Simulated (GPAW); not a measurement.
```
1T-ZrSeTe monolayer: work function by functional and basis
1.0
     3.87708    0.00000    0.00000
    -1.93854    3.35765    0.00000
     0.00000    0.00000   17.37000
Te Zr Se
1 1 1
Direct
  0.66667 0.33333 0.40299
  0.00000 0.00000 0.51166
  0.33333 0.66667 0.59701
# method: GPAW, PAW setups; slab in vacuum (and 2 further levels or steps)
# program: GPAW 26.7.0
# settings of one run: mode pw, cutoff 400 eV, PBE, k mesh (9, 9), fermi-dirac smearing, smearing width 0.05 eV, nbands 160, dipole on, probe 4.8 Å, vac 7 Å
# cost: 9 runs, 8.6 min in all on 1 thread of Intel Xeon Platinum 8375C at 2.90GHz (Ice Lake), shared host (the runs of this entry)
# notes: A level lies at the Fermi level, so the layer came out without a gap at this level of theory, however far the next level lies. The layer’s cell and atoms come from the relaxation; spin-orbit coupling and temperature are left out.
# work function, upper and lower face: 4.922 and 4.902 eV
# dipole along the normal: -0.00165 e Å
```

[Logs are printed without paths, hosts, clocks, repeated set-up lines and the standing remarks that a program may print on its own settings, such as how far it seeks lower states.]

[Hosts, paths, dates, database ids (printed as entryN), source tags and the programs' standing remarks are cut or masked in the printed files.]
